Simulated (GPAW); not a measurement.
## carbon nanotube (3, 3); one C replaced by S: current against bias, fitted and tested on a withheld row

System: carbon nanotube (3, 3); one C replaced by S, 143 C and 1 S in the cell. Cell as run: a = 12.068, b = 12.068, c = 29.514 Å, angles 90.0, 90.0, 90.0°, 144 atoms. From the study “The basis that the transmission of a carbon nanotube (3, 3); one C replaced by S needs”.

Method: GPAW LCAO, PAW setups; Landauer transmission from Green's functions with principal layers (ASE), zero bias; GPAW LCAO, PAW setups; Landauer transmission from Green's functions with principal layers (ASE), zero bias (GPAW 26.7.0). Settings shared by all rows: szp(dzp) basis, PBE, grid spacing 0.2 Å, smearing width 0.1 eV, energies (-3, 3, 0.075) eV, broadening 0.0001 eV, 1×1×3 SCF mesh, 15 k-points along the leads, period 7.37854 Å, temperature 200 K, repeats 2. The geometry was built from estimated bond lengths and not relaxed, so the numbers describe this model structure. The currents use the zero-bias T(E) throughout, which holds only while the bias is small against the distance to the nearest feature.

Current through one cell, from the zero-bias transmission. not self-consistent under bias; the bias window is split evenly.

Computed values, one withheld:

| bias (V) | current (μA) |
| --- | --- |
| 0.1 | 13.1 |
| 0.2 | 26.2 |
| 0.5 | 64.7 |
| 1 | 122.4 |
| 1.5 | ? |
| 2 | 269.1 |

**Question.** Choose a law, fit it, and give the withheld current (bias = 1.5 V).

**Law.** With a transmission fixed at zero bias and a window split evenly, the current is odd in the bias: the first term is the conductance and the next ones follow the change of the transmission across the window. In symbols, I = c1 V + c3 V³ + c5 V⁵, with current in μA.

**Fit.** Least squares on 5 rows gives c1 = 132.291, c3 = -13.355 and c5 = 3.4799.

| bias (V) | computed | fit | computed − fit |
| --- | --- | --- | --- |
| 0.1 | 13.1 | 13.22 | -0.12 |
| 0.2 | 26.2 | 26.35 | -0.15 |
| 0.5 | 64.7 | 64.58 | 0.12 |
| 1 | 122.4 | 122.42 | -0.02 |
| 2 | 269.1 | 269.10 | 0.00 |

In this fit the linear term is a conductance of 1.71 G₀ (G₀ = 77.48 μS).

**Prediction.** At bias = 1.5 V the law predicts 179.79 μA. The computed value is 179.0 μA, 0.79 below the prediction (0.4 % of it). The row lies between fitted rows, so this is an interpolation. The miss is 7.9 times the rms residual of the fit, 0.10.

The run (GPAW, transmission, PBE, LCAO, C143S, 144 atoms, k-mesh 1×1×3, basis szp(dzp), transverse mesh 1×1) took 22 min on 1 thread of Arm Neoverse V1, shared host.

[Hosts, paths, dates, database ids (printed as entryN), source tags and the programs' standing remarks are cut or masked in the printed files.]
